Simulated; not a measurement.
**What do other settings change for generalised stacking fault on (111) (glide set) of a Ge-Si solid solution (72 atoms)?**

The cell holds 72 atoms: 51 Ge and 21 Si. Cell: a = 6.849 Å, b = 11.862 Å, c = 19.579 Å, α = 90.0°, β = 88.3°, γ = 90.0°. It derives from Ge and Si. Diamond-structure Ge lattice (a = 5.5919 Å, the value set for the mixture), cell with z along [111], 1 x 3 x 2 periods; the third cell vector is tilted by 0.083 of 1/2[11-2] and lengthened by 0.2 Å, so the cell holds one fault (glide set); displaced by a Gaussian of 0.01 Å; 21 of 72 Ge sites given to Si at random (lattice constant by Vegard's rule between Ge and Si).

Geometry: as built.

Reference run: Kohn-Sham DFT, PBE, PAW (set soft_2), plane waves, cutoff 420 eV, k-mesh 2×1×1, gaussian smearing of 0.025 eV.

| Item | Value |
| --- | --- |
| r.m.s. force component | 0.4746 eV/Å |
| pressure | 3.276 GPa |
| gap (highest filled to lowest empty level) | 0.1846 eV |
| SCF cycles | 13 |
| time | 15 s on 8 threads of AMD EPYC 9R45, shared host |

Q: Estimate how much each variant changes the results, and its time and memory.
- functional revPBE
- cutoff 250 eV
- support functions low
- Γ point alone
- functional r2SCAN (500 eV)
- dispersion D3(BJ)+ATM
- crystal.symmetry.detect = false

Each row is set against the plane-wave reference (Kohn-Sham DFT, PBE, PAW (set soft_2), plane waves; r.m.s. force component 0.475 eV/Å). Energies are set beside the reference only for runs with its functional, potentials and electron count. The program adds a Pulay correction for the finite basis to its stress, so pressure follows the cutoff otherwise than in a code without one. Times are for 8 threads of AMD EPYC 9R45, shared host. The reference's time includes the DOS, ELF and grids, which some other runs skip.

| run | Δ force, r.m.s. (meV/Å) | share of r.m.s. force (%) | Δ energy (meV/atom) | Δ pressure (GPa) | Δ gap (eV) | cycles | time | host memory (GiB) |
| --- | --- | --- | --- | --- | --- | --- | --- | --- |
| reference | - | - | - | - | - | 13 | 15 s | 6.8 |
| functional revPBE | 11.1 | 2.33 | - | 1.28 | 0.0061 | 13 | 14 s | 6.8 |
| cutoff 250 eV | 20.5 | 4.32 | 886 | 0.485 | -0.0045 | 10 | 6.5 s | 3.7 |
| support functions low | 0.23 | 0.0485 | -1.06 | 0.0059 | 0 | 11 | 38 s | 2.6 |
| Γ point alone | 185 | 39.0 | 29.9 | -0.391 | 0.0368 | 12 | 6.1 s | 2.4 |
| functional r2SCAN (500 eV) | 30.6 | 6.44 | - | -2.57 | -0.0245 | 11 | 23 s | 11 |
| dispersion D3(BJ)+ATM | 63.6 | 13.4 | - | -1.70 | 0 | 13 | 14 s | 6.8 |
| crystal.symmetry.detect = false | 0.001 | 2.0e-4 | - | 0 | 0 | 13 | 14 s | 6.9 |

Among the changes of functional, dispersion, potentials or spin set against this reference, dispersion D3(BJ)+ATM moves the forces most, by 64 meV/Å r.m.s. (13 %). Among numerical settings the force difference runs from 0.001 meV/Å (crystal.symmetry.detect = false) to 185 meV/Å (Γ point alone). At 72 atoms the run with support functions low takes roughly 2.5 times the time of plane waves (whose run also made extra analyses, so the like-for-like ratio is larger), in 11 SCF cycles against 13. Differences between support functions and plane waves include what basis error the plane-wave run still has. 

[Hosts, paths, dates, database ids (printed as entryN), source tags and the programs' standing remarks are cut or masked in the printed files.]
